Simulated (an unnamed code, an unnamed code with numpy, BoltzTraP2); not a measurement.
## CsKCl2 (invented, alpha-NaFeO2 type): Seebeck coefficient, 300 K against p-type doping, fitted and tested on a withheld row

System: CsKCl2 (invented, alpha-NaFeO2 type), 1 K, 1 Cs and 2 Cl in the cell, space group R-3m. Cell as run: a = 7.929, b = 7.929, c = 7.929 Å, angles 32.9, 32.9, 32.9°, 4 atoms. From the study “CsKCl2 (invented, alpha-NaFeO2 type): band edges, effective masses and transport”.

Method: DFT LDA, scalar-relativistic, plane waves, PAW (unnamed code). Settings shared by all rows: cutoff 420 eV. Semilocal functionals usually give gaps that are too small, and light masses that are too light along with them. Spin–orbit coupling is left out, which can shift and split bands of the heavier elements. The structure was built on a prototype and is not known to exist; its stability against other structures was not tested.

Boltzmann transport in rigid bands with a constant relaxation time, without phonon drag. Mean of the diagonal.

The table, with one value held back:

```csv
p-type doping (cm⁻³),"Seebeck coefficient, 300 K (μV/K)"
1.000e17,1007.2
1.000e18,808.8
3.000e18,714.3
1.000e19,?
3.000e19,516.9
1.000e20,415.8
3.000e20,327.0
1.000e21,235.4
```

**Question.** Fit the rows given and predict the Seebeck coefficient, 300 K at p-type doping = 1.000e19 cm⁻³.

**Law.** For a non-degenerate semiconductor the Seebeck coefficient moves by (k/e) ln 10 = 198 μV/K for each decade of carriers, a straight line in log10 n. Only rows with |S| over 200 μV/K (a picked bound, near the onset of degeneracy) and past any maximum of |S| are used. In symbols, S = c0 + c1 log10 n, with Seebeck coefficient, 300 K in μV/K.

**Fit.** Least squares on 7 rows: the means are 19.2044 for log10 n and 575.057 for the value; the sums about the means are Sxx = 12.39 and Sxy = -2403.55. So c1 = Sxy/Sxx = -193.99 and c0 = 575.057 − c1 × 19.2044 = 4300.52.

```csv
p-type doping (cm⁻³),log10 n,computed,fit,computed − fit
1.000e17,17,1007.2,1002.69,4.51
1.000e18,18,808.8,808.70,0.10
3.000e18,18.477,714.3,716.17,-1.87
3.000e19,19.477,516.9,522.18,-5.28
1.000e20,20,415.8,420.72,-4.92
3.000e20,20.477,327.0,328.19,-1.19
1.000e21,21,235.4,226.73,8.67
```

The slope is -194 μV/K a decade, 98 % of the non-degenerate 198.

**Prediction.** At p-type doping = 1.000e19 cm⁻³, log10 n = 19, so the law predicts 614.71 μV/K. The computed value is 610.8 μV/K, 3.91 below the prediction (0.6 % of it). The row lies between fitted rows, so this is an interpolation. The miss is about equal to the rms residual of the fit, 4.67.

Measured cost of this study's runs, whether or not they are used above (unnamed code, LDA, CsKCl2, 4 atoms, k-mesh 6×6×6, cutoff 420 eV), all on 2 threads of Intel Xeon Platinum 8488C (Sapphire Rapids), shared host:

| run | dense mesh | runs | wall time |
| --- | --- | --- | --- |
| SCF | – | 1 | 1.9 s |
| cell relaxation | – | 3 | 4.1 to 16 s each |
| SCF, dense-mesh levels and bands, from a saved state | 18×18×18 | 1 | 21 s |
| SCF and states at listed k-points, from a saved state | – | 3 | 2.4 to 8.6 s each |

[Launcher and loader lines and one remark on files are left out of these logs.]

[Logs are printed without paths, hosts, clocks, repeated set-up lines and the standing remarks that a program may print on its own settings, such as how far it seeks lower states.]

[Hosts, paths, dates, database ids (printed as entryN), source tags and the programs' standing remarks are cut or masked in the printed files.]
